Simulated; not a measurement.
# BaZrSe3 (model cell, started as cubic perovskite with Zr in the octahedra): phonon inputs changed, part 2 of 2

Aim: a phonon run on BaZrSe3 (model cell, started as cubic perovskite with Zr in the octahedra) at the usual settings, then tests of other inputs against it.

DFT PBEsol, scalar-relativistic, plane waves, PAW; PAW set soft_1.

So far. Step 2 (Modes at Γ): Before it was imposed, the acoustic sum rule was missed by 4.9e-5 eV/Å². Small misses are needed for a sound result but don't prove that mesh and cutoff are converged. The lowest optical mode is imaginary, 37.5i cm⁻¹, so the energy falls along it.

The structure was built from a prototype and need not be the compound's stable phase.

### 3. The dispersion

Stability and thermal properties need the whole zone. Linear response on a 2×2×2 q mesh gives force constants as far as a supercell of that size would.

input.yaml

```yaml
crystal:
  lattice:
    - [5.1993505583, 0.0, 0.0]
    - [0.0, 5.1993505583, 0.0]
    - [0.0, 0.0, 5.1993505583]
  atoms:
    - { symbol: Ba, position: [0.0, 0.0, 0.0] }
    - { symbol: Zr, position: [0.5, 0.5, 0.5] }
    - { symbol: Se, position: [0.5, 0.5, 0.0] }
    - { symbol: Se, position: [0.5, 0.0, 0.5] }
    - { symbol: Se, position: [0.0, 0.5, 0.5] }
kpoints:
  mp_grid: { grid: [8, 8, 8] }
hamiltonian:
  xc: pbesol
  pseudopotentials: { kind: paw, paw: { folder: soft_1 }, xc_functional: pbe }
scf:
  occupations: { method: methfessel_paxton, width: 0.2 }
output:
  eigenvalues: true
phonons:
  method: dfpt
  qmesh: [2, 2, 2]
  temperatures: { t_max: 1000, t_step: 50 }
  qpath:
    path:
      - [[0.0, 0.0, 0.0], [0.0, 0.5, 0.0], [0.5, 0.5, 0.0], [0.0, 0.0, 0.0], [0.5, 0.5, 0.5], [0.0, 0.5, 0.0]]
      - [[0.5, 0.5, 0.5], [0.5, 0.5, 0.0]]
    npoints: 10
```

Launch:

```
dft run input.yaml --threads 4 --pin off --max-ram 16384MiB --backend cpu --events-out ev --progress --plain --runs-dir out
```

Numbers of over 12 decimals in the logs are rounded to 6 here.

The program printed:

```text
[...]
Crystal: 5 atoms, lattice volume = 140.555 Å³
Basis set: ecut = 420 eV, 2777 PW (Γ), exchange–correlation on 72×72×72 points (8 copies of the dense FFT grid, shifted against one another)
Bands: 42, of which v1, the nominal top of the filled ones, is band 35 counted from 1 (34 counted from 0)
Symmetry: 48 space group operations
k-points: 35 of 512
[...]
SCF iter   1: F=—  HF=-26273.815379 eV  |F-HF|=—  |Δ(HF+E_count)|=         —  Δρ=4.89e-2  dr2=6.50e0  ethr=3.10e-3  ⟨swp⟩=8.5  Hψ=6138  notcnv=0
[...]
SCF iter  13: F=-26272.035795 eV  HF=-26272.035795 eV  |F-HF|=3.64e-12  |Δ(HF+E_count)|=  1.46e-11  S|Δr|=    0.00e0  Δρ=2.06e-8  dr2=6.12e-13  ethr=1.00e-12  ⟨swp⟩=11.7  Hψ=7303  notcnv=0
SCF 1 converged in 13 iterations: F = -26272.035795 eV  dr2 = 6.12e-13
[...]
iter 1 solved again at ethr=1.49e-7 eV; its pass at ethr=3.10e-3 eV (dr2=1.04e-4 eV) is discarded
SCF iter   1: F=—  HF=-26272.035796 eV  |F-HF|=—  |Δ(HF+E_count)|=         —  Δρ=3.20e-7  dr2=1.03e-10  ethr=1.49e-7  ⟨swp⟩=3.3  Hψ=10377  notcnv=0
eigensolver tolerance schedule: the retry pair's looser diagonalisation over-reported the residual by 1008000.61 of it (diagonalisation noise at an unbounded share of the residual, at the tolerance the schedule requests for it); recorded, not acted on — ethr = c·dr2/N_el stays at c = 1.0e-1
[...]
SCF iter   2: F=—  HF=-26272.035795 eV  |F-HF|=—  |Δ(HF+E_count)|=   5.74e-7  S|Δr|=    0.00e0  Δρ=1.41e-7  dr2=1.97e-11  ethr=1.00e-12  ⟨swp⟩=3.8  Hψ=4040  notcnv=0
SCF iter   3: F=-26272.035795 eV  HF=-26272.035795 eV  |F-HF|=1.82e-11  |Δ(HF+E_count)|=  3.64e-12  S|Δr|=    0.00e0  Δρ=9.55e-8  dr2=9.84e-12  ethr=1.00e-12  ⟨swp⟩=5.3  Hψ=4658  notcnv=0
SCF 2 converged in 3 iterations: F = -26272.035795 eV  dr2 = 9.84e-12
[...]
k-points: 75 of 512 (irreducible under 8 space group operations, time reversal used)
[...]
SCF iter   7: F=-26272.035963 eV  HF=-26272.035963 eV  |F-HF|=2.91e-11  |Δ(HF+E_count)|=  1.16e-10  Δρ=9.93e-8  dr2=1.52e-11  ethr=1.00e-12  ⟨swp⟩=9.6  Hψ=11811  notcnv=0
SCF 3 converged in 7 iterations: F = -26272.035963 eV  dr2 = 1.52e-11
NSCF: frozen V_eff on 75 k-points
[...]
DFPT response loops at Γ: preconditioner auto → Resta (q_TF=auto, 2.429 Å⁻¹)  ε∞=133.0 (no band partly filled); β = 1.00, the filter's whole step (`scf.mixing.beta` (0.50) is not read by the response loops at its default; to damp them type it under 1.00, their step now; it binds the ground state too); Broyden in place of MSR1
── the response to a field inside a basis, on 12×12×12 k-points: an SCF that follows is theirs, and a resumed run solves both again ──
Bands: 36, of which v1, the nominal top of the filled ones, is band 35 counted from 1 (34 counted from 0)
k-points: 56
[...]
Eigensolver: Dense (56 Hₖ)
SCF iter   1: F=—  HF=-26272.005869 eV  |F-HF|=—  |Δ(HF+E_count)|=         —  Δρ=1.20e-4  dr2=1.74e-5  ethr=1.00e-1
[...]
SCF iter   4: F=-26272.005870 eV  HF=-26272.005870 eV  |F-HF|=1.87e-9  |Δ(HF+E_count)|=   2.03e-7  Δρ=2.85e-6  dr2=9.16e-9  ethr=4.15e-10
SCF 1 converged in 4 iterations: F = -26272.005870 eV  dr2 = 9.16e-9
[...]
DFPT response loops at q = (0, 0, 0) (fractional): preconditioner auto → Kerker (q_TF=auto, 2.429 Å⁻¹) (partly filled bands, converged f_vac=0.017); β = 1.00, the filter's whole step (`scf.mixing.beta` (0.50) is not read by the response loops under this deck's `scf.mixing.preconditioner`; to damp them name `kerker` or `kerker_dos`, under which they read `scf.mixing.beta`, and type it under 1.00, their step now; both keys bind the ground state too); Broyden in place of MSR1
[...]
SCF converged after 13 iterations
[...]
Free energy (F): -26272.035795 eV
[...]
Internal energy: -26272.038351 eV  (E = F + TS)
E sigma→0 (E₀):  -26272.036434 eV
Entropy (-TS):   0.002556 eV (0.511 meV/atom)
Fermi energy:    8.780364 eV
[...]
--- Band table (eV; the first three rows and the last of 35) ---
  k-point 0: bands = [... 31 lower, 7.4331, 8.3825, 8.3825, 8.3825, 8.8029, 8.8029, 8.8029, 10.6097, ... 3 higher]
  k-point 1: bands = [... 31 lower, 7.2872, 7.8237, 8.2002, 8.2002, 8.8250, 9.3320, 9.3320, 10.7800, ... 3 higher]
  k-point 2: bands = [... 31 lower, 6.9421, 6.9938, 8.0599, 8.0599, 8.8809, 10.1637, 10.1637, 10.9822, ... 3 higher]
  k-point 34: bands = [... 31 lower, 4.9567, 8.7876, 8.7876, 8.7876, 11.6395, 11.6395, 11.6395, 11.8408, ... 3 higher]
--- Phonons (Γ-DFPT): 4 representative perturbations + reference (Σ response iterations 12) ---
  ASR residual: 4.832e-5 → 0.000e0 eV/Å²; symmetrization residual: 1.073e-5 eV/Å²
  ASR residual per site (eV/Å²): 8.85e-6 8.34e-6 4.83e-5 4.83e-5 4.83e-5
[...]
Unit cell's response to a homogeneous field: 3 representative field directions (Σ response iterations 15)
  ε∞ (high-frequency dielectric tensor):
       15.470148    -0.000000     0.000000
       -0.000000    15.470148     0.000000
        0.000000     0.000000    15.470148
  ε⁰ (static dielectric tensor): not given — the deck does not say what the cell's rigid motions are, and on a molecule in a box or a wire the rigid rotations would enter the sum over the modes at Γ. For a crystal or a slab, whose only rigid motions are the translations, set phonons.rigid_motions: translations.
  Born effective charges Z* (e; rows j = field, columns β = displacement):
    site 0:
         3.08706    0.00000   -0.00000
        -0.00000    3.08706   -0.00000
         0.00000    0.00000    3.08706
    site 1:
         9.90464    0.00000   -0.00000
        -0.00000    9.90464   -0.00000
         0.00000    0.00000    9.90464
    site 2:
        -2.72598    0.00000   -0.00000
        -0.00000   -2.72598    0.00000
         0.00000    0.00000   -7.53973
    site 3:
        -2.72598    0.00000    0.00000
         0.00000   -7.53973   -0.00000
        -0.00000    0.00000   -2.72598
    site 4:
        -7.53973   -0.00000   -0.00000
        -0.00000   -2.72598   -0.00000
        -0.00000    0.00000   -2.72598
  Z* charge neutrality: 2.688e-3 e pre-enforcement
  solved inside a basis spanned on the 8×8×8 k-mesh, on 12×12×12 k-points transformed towards the longest dipole: ε∞ is read to err by 6.1e-2, Z* by 4.9e-2 e; Z* is corrected for what the basis lacks
  optical modes at Γ without the LO–TO term, one row a degenerate level:
      ω (cm⁻¹)  modes    IR ((D/Å)²/amu)
        -37.47      3            65.4028
        -10.17      3             0.0000
         14.46      3             0.1936
        226.81      3            76.4869
  optical modes at Γ + LO–TO along q̂ = [1.0000, 0.0000, 0.0000]:
      ω (cm⁻¹)  modes    IR ((D/Å)²/amu)
        -37.47      2            43.6019
        -10.17      3             0.0000
         14.27      1             0.0005
         14.46      2             0.1291
        108.43      1             7.2932
        226.81      2            50.9913
        291.11      1            40.0675
  optical modes at Γ + LO–TO along q̂ = [0.0000, 1.0000, 0.0000]:
      ω (cm⁻¹)  modes    IR ((D/Å)²/amu)
        -37.47      2            43.6019
        -10.17      3             0.0000
         14.27      1             0.0005
         14.46      2             0.1291
        108.43      1             7.2932
        226.81      2            50.9913
        291.11      1            40.0675
  optical modes at Γ + LO–TO along q̂ = [0.0000, 0.0000, 1.0000]:
      ω (cm⁻¹)  modes    IR ((D/Å)²/amu)
        -37.47      2            43.6019
        -10.17      3             0.0000
         14.27      1             0.0005
         14.46      2             0.1291
        108.43      1             7.2932
        226.81      2            50.9913
        291.11      1            40.0675
--- Phonons (arbitrary-q DFPT): 4 irreducible q on the 2×2×2 mesh ---
  q = [0.0000, 0.0000, 0.0000] (star 1, of the zone-centre solve; hermiticity 1.93e-6, symmetrization 3.99e-12): -37.47 -37.47 -37.47 -10.17 -10.17 -10.17 -0.00 0.00 0.00 14.46 14.46 14.46 226.81 226.81 226.81
  q = [0.0000, 0.0000, -0.5000] (star 3, 9 solved perturbations in 975 linear systems a pass and spin channel, the states on 125 of 512 k-point pairs; hermiticity 1.95e-6, symmetrization 1.52e-8): -16.22 -16.22 12.86 12.86 23.12 23.12 53.44 58.71 72.56 72.56 85.26 205.44 229.53 229.53 252.50
[...]
sum rule: each row above includes the acoustic sum rule's correction from the zone centre's row sums; it moved no ω² by more than (0.41 cm⁻¹)²
  mesh force constants: q→R imaginary residual 4.86e-18; ASR residual 4.832e-5 → 0.000e0 eV/Å²; symmetrization residual 1.954e-14 eV/Å²
  interpolated dispersion: 63 rows × 15 modes
  density of states and harmonic sums: on the 12×12×12 q-mesh, interpolated from the force constants of a 2×2×2 supercell (with the dipole–dipole term)
  largest difference from the sums on the solved wave vectors: F 7.62e-2 eV, S 1.31e-4 and C_V 5.42e-5 eV/K
  zero-point energy: 0.089106 eV/cell   skipped modes (ω ≤ 0): 179, of them read as no rigid motion or as one in doubt: 176 (1.993e0 modes/cell left out, lowest -69.24 cm⁻¹)   left out of the sums: 1.33e-1 of the cell's modes: C_V's classical limit lies that fraction below 3 k_B per atom; for a crystal, a wire or a layer, F and S can be off by more, and a phonons.interpolated_qmesh denser along its periods is the remedy for the sampling
```

It took 8.2 min on 4 threads of Arm Neoverse V2, shared host; peak memory 2.2 GiB; 32 min of CPU time.

Numbers from this step:

```
sum-rule residual before enforcement                    : 4.83e-5 eV/Å²
lowest frequency on the path                            : -69.24 cm⁻¹
highest frequency on the path or at a solved wavevector : 291.1 cm⁻¹
lowest mode on the q mesh (acoustic modes at Γ apart)   : -69.24 cm⁻¹
```

Frequencies (cm⁻¹) solved at each irreducible wavevector; negative means imaginary. Frequencies by wavevector, by row:

```csv
q in reciprocal lattice units,star,mode 1,mode 2,mode 3,mode 4,mode 13,mode 14,mode 15
0 0 0,1,-37.5,-37.5,-37.5,-10.2,226.8,226.8,226.8
0 0 -0.5,3,-16.2,-16.2,12.9,12.9,229.5,229.5,252.5
0 -0.5 -0.5,3,-62,18.2,18.2,26.4,206.7,232.9,266.2
-0.5 -0.5 -0.5,1,-69.2,-69.2,-69.2,21.3,208.5,208.5,277
```

Symmetry leaves 4 wavevectors to solve. The lowest mode among them, the acoustic zeros apart, lies at q = (-0.5, -0.5, -0.5) and is imaginary, 69.2i cm⁻¹, so the energy falls along it.

### 4. Test: Raman by displacements

The change under test: Raman by displacements. Against the base run the input also has a cap on SCF iterations.

This step: DFT PBEsol, scalar-relativistic, plane waves, PAW.

input.yaml, the sections that differ from step 3:

```yaml
scf:
  occupations: { method: methfessel_paxton, width: 0.2 }
  max_iter: 60
phonons:
  method: fd
  supercell: [1, 1, 1]
  raman: true
# crystal, kpoints, hamiltonian, output: as in step 3
```

The program printed:

```text
Error: invalid value for `phonons.raman`: set with method: fd — Raman tensors are formed of the response to a field inside a basis, which finite displacements do not solve; remove raman or use method: dfpt
```

It took 0.02 s on 4 threads; peak memory 0.031 GiB.

The program refused the input before any cycle.

The program's message: “Error: invalid value for `phonons.raman`: set with method: fd — Raman tensors are formed of the response to a field inside a basis, which finite displacements do not solve; remove raman or use method: …”

The fault put into the input: Raman tensors asked of finite displacements.

### 5. Test: listed wavevectors

The change under test: listed wavevectors. Wavevectors can be solved one by one, with no interpolation.

This step: DFT PBEsol, scalar-relativistic, plane waves, PAW; PAW set soft_1.

Edit input.yaml of step 4 so:

```diff
@@ -18,3 +18,2 @@
   occupations: { method: methfessel_paxton, width: 0.2 }
-  max_iter: 60
 output:
@@ -22,4 +21,3 @@
 phonons:
-  method: fd
-  supercell: [1, 1, 1]
-  raman: true
+  method: dfpt
+  qpoints: [[0.5, 0, 0], [0.5, 0.5, 0], [0.25, 0, 0]]
```

The program printed:

```text
Engine: dft, aarch64-unknown-linux-gnu
Pseudopotentials: kind: paw
Pseudopotential: Ba, paw, valence charge 10, recommended cutoff 420 eV (normal), soft_1/Ba.paw
Pseudopotential: Zr, paw, valence charge 12, recommended cutoff 420 eV (normal), soft_1/Zr.paw
Pseudopotential: Se, paw, valence charge 16, recommended cutoff 420 eV (normal), soft_1/Se.paw
Functional definition: PBEsol
  exchange = pbesol_x
  correlation = pbesol_c
Crystal: 5 atoms, lattice volume = 140.555 Å³
Basis set: ecut = 420 eV, 2777 PW (Γ), exchange–correlation on 72×72×72 points (8 copies of the dense FFT grid, shifted against one another)
Bands: 42, of which v1, the nominal top of the filled ones, is band 35 counted from 1 (34 counted from 0)
Symmetry: 48 space group operations
k-points: 35 of 512
Non-local potential: Ba, projectors of the file, l = 0: 3, l = 1: 2, l = 2: 2, l = 3: 2
Non-local potential: Zr, projectors of the file, l = 0: 3, l = 1: 2, l = 2: 2, l = 3: 1
Non-local potential: Se, projectors of the file, l = 0: 2, l = 1: 2, l = 2: 3, l = 3: 1
PAW form: soft (Blöchl's): semilocal exchange-correlation on the pseudo side does not see the compensation charge
PAW frozen core: Ba, regenerated for the run's functional, and the local potential with it (the file was generated under x = pbe(κ = 0.804, μ = 0.219515), c = pbe(β = 0.066725))
PAW frozen core: Zr, regenerated for the run's functional, and the local potential with it (the file was generated under x = pbe(κ = 0.804, μ = 0.219515), c = pbe(β = 0.066725))
PAW frozen core: Se, regenerated for the run's functional, and the local potential with it (the file was generated under x = pbe(κ = 0.804, μ = 0.219515), c = pbe(β = 0.066725))
PAW one-centre angular grid: Ba, 194 points (default); XC on 64 Gauss nodes
PAW one-centre angular grid: Zr, 590 points (default); XC on 64 Gauss nodes
PAW one-centre angular grid: Se, 590 points (default); XC on 64 Gauss nodes
Initial density: superposition of atomic densities (chi_scale 0.1, normalization cell, long waves kept (reshape's long-wave potential 0.00 eV rms))
Initial wavefunctions: pseudopotential atomic-orbital guess
Functional: x = pbesol(κ = 0.804, μ = 0.123457), c = pbesol(β = 0.046)
SCF iter   1: F=—  HF=-26273.815379 eV  |F-HF|=—  |Δ(HF+E_count)|=         —  Δρ=4.89e-2  dr2=6.50e0  ethr=3.10e-3  ⟨swp⟩=8.5  Hψ=6138  notcnv=0
preconditioner: auto → Kerker (q_TF=auto, 2.429 Å⁻¹)  [metal: Δε(μ)=0.043 eV  Ē_g=9.053 eV  σ=0.200 eV  W_gap=0.18  n_scr=32 (ndim 8)  ℏωp=17.2 eV  f_vac=0.000  D(μ)=3.52/eV (n_scr^D=26)]
SCF iter   2: F=—  HF=-26272.661417 eV  |F-HF|=—  |Δ(HF+E_count)|=    1.15e0  S|Δr|=    0.00e0  Δρ=2.70e-2  dr2=1.97e0  ethr=3.10e-3  ⟨swp⟩=2.9  Hψ=2322  notcnv=0  defer=45
SCF iter   3: F=—  HF=-26272.076565 eV  |F-HF|=—  |Δ(HF+E_count)|=   5.85e-1  S|Δr|=    0.00e0  Δρ=5.78e-3  dr2=1.11e-1  ethr=2.81e-3  ⟨swp⟩=3.4  Hψ=2420  notcnv=0  defer=45
SCF iter   4: F=—  HF=-26272.042425 eV  |F-HF|=—  |Δ(HF+E_count)|=   3.41e-2  S|Δr|=    0.00e0  Δρ=3.07e-3  dr2=2.71e-2  ethr=1.59e-4  ⟨swp⟩=2.0  Hψ=2968  notcnv=0  defer=46
SCF iter   5: F=—  HF=-26272.035971 eV  |F-HF|=—  |Δ(HF+E_count)|=   6.45e-3  S|Δr|=    0.00e0  Δρ=1.01e-3  dr2=3.00e-3  ethr=3.88e-5  ⟨swp⟩=2.0  Hψ=2057  notcnv=0  defer=46
SCF iter   6: F=—  HF=-26272.035844 eV  |F-HF|=—  |Δ(HF+E_count)|=   1.27e-4  S|Δr|=    0.00e0  Δρ=3.08e-4  dr2=2.96e-4  ethr=4.29e-6  ⟨swp⟩=2.2  Hψ=2573  notcnv=0  defer=46
SCF iter   7: F=—  HF=-26272.035798 eV  |F-HF|=—  |Δ(HF+E_count)|=   4.52e-5  S|Δr|=    0.00e0  Δρ=8.73e-5  dr2=2.36e-5  ethr=4.23e-7  ⟨swp⟩=2.0  Hψ=2613  notcnv=0  defer=46
SCF iter   8: F=—  HF=-26272.035796 eV  |F-HF|=—  |Δ(HF+E_count)|=   2.32e-6  S|Δr|=    0.00e0  Δρ=1.50e-5  dr2=5.45e-7  ethr=3.37e-8  ⟨swp⟩=2.0  Hψ=1887  notcnv=0  defer=46
SCF iter   9: F=—  HF=-26272.035795 eV  |F-HF|=—  |Δ(HF+E_count)|=   1.05e-6  S|Δr|=    0.00e0  Δρ=4.25e-6  dr2=2.66e-8  ethr=7.79e-10  ⟨swp⟩=2.3  Hψ=2595  notcnv=0  defer=52
SCF iter  10: F=—  HF=-26272.035795 eV  |F-HF|=—  |Δ(HF+E_count)|=   7.69e-9  S|Δr|=    0.00e0  Δρ=6.89e-7  dr2=8.60e-10  ethr=3.80e-11  ⟨swp⟩=2.0  Hψ=2613  notcnv=0  defer=52
SCF iter  11: F=—  HF=-26272.035795 eV  |F-HF|=—  |Δ(HF+E_count)|=  8.37e-11  S|Δr|=    0.00e0  Δρ=2.02e-7  dr2=1.03e-10  ethr=1.23e-12  ⟨swp⟩=2.0  Hψ=2624  notcnv=0  defer=52
SCF iter  12: F=—  HF=-26272.035795 eV  |F-HF|=—  |Δ(HF+E_count)|=    0.00e0  S|Δr|=    0.00e0  Δρ=7.59e-8  dr2=1.91e-11  ethr=1.00e-12  ⟨swp⟩=1.0  Hψ=1424  notcnv=0  defer=53
SCF iter  13: F=-26272.035795 eV  HF=-26272.035795 eV  |F-HF|=3.64e-12  |Δ(HF+E_count)|=  1.46e-11  S|Δr|=    0.00e0  Δρ=2.06e-8  dr2=6.12e-13  ethr=1.00e-12  ⟨swp⟩=11.7  Hψ=7303  notcnv=0
SCF 1 converged in 13 iterations: F = -26272.035795 eV  dr2 = 6.12e-13
[...]
NSCF: frozen V_eff on 35 k-points
NSCF: frozen V_eff on 125 k-points
DFPT response loops at q = (0, 0, 0) (fractional): preconditioner auto → Kerker (q_TF=auto, 2.429 Å⁻¹) (partly filled bands, converged f_vac=0.017); β = 1.00, the filter's whole step (`scf.mixing.beta` (0.50) is not read by the response loops under this deck's `scf.mixing.preconditioner`; to damp them name `kerker` or `kerker_dos`, under which they read `scf.mixing.beta`, and type it under 1.00, their step now; both keys bind the ground state too); Broyden in place of MSR1
NSCF: frozen V_eff on 250 k-points
DFPT response loops at q = (0.5, 0, 0) (fractional): mixed as the last ones told, above
NSCF: frozen V_eff on 250 k-points
DFPT response loops at q = (0.5, 0.5, 0) (fractional): mixed as the last ones told, above
```

Wall time 5.5 min (4 threads); peak memory 2 GiB.

The run was cut off at the time limit after its SCF cycle had converged; no result of it is taken.

The program's message: “Warning:”

### 6. What came out

```
highest optical mode at the zone centre (no LO-TO term), base : 227 cm⁻¹
lowest optical zone-centre mode, base                         : -37.5 cm⁻¹
```

With Raman by displacements the run was refused at the start: Raman tensors asked of finite displacements. With listed wavevectors the run was stopped at its time limit after 328 s, which says nothing on the setting. The base run itself has imaginary modes: it ran to its end, but the structure is not a minimum. With no gap, or one that is small against the smearing, the frequencies hang on the k mesh and the smearing, most of all near Kohn anomalies. A semilocal functional can close a gap that the real compound would have, so the metallic treatment may be an artefact of the level. Spin-orbit coupling is left out, which can matter for the heavy elements here. The PAW files were made for PBE and serve the other functionals too. The starting cell was built on a prototype and not taken from a measurement, so the phase need not exist. These are harmonic frequencies at zero temperature: anharmonic shifts, linewidths and thermal expansion are left out.

[Logs are printed without paths, hosts, clocks, repeated set-up lines and the standing remarks that a program may print on its own settings, such as how far it seeks lower states.]

[Hosts, paths, dates, database ids (printed as entryN), source tags and the programs' standing remarks are cut or masked in the printed files.]
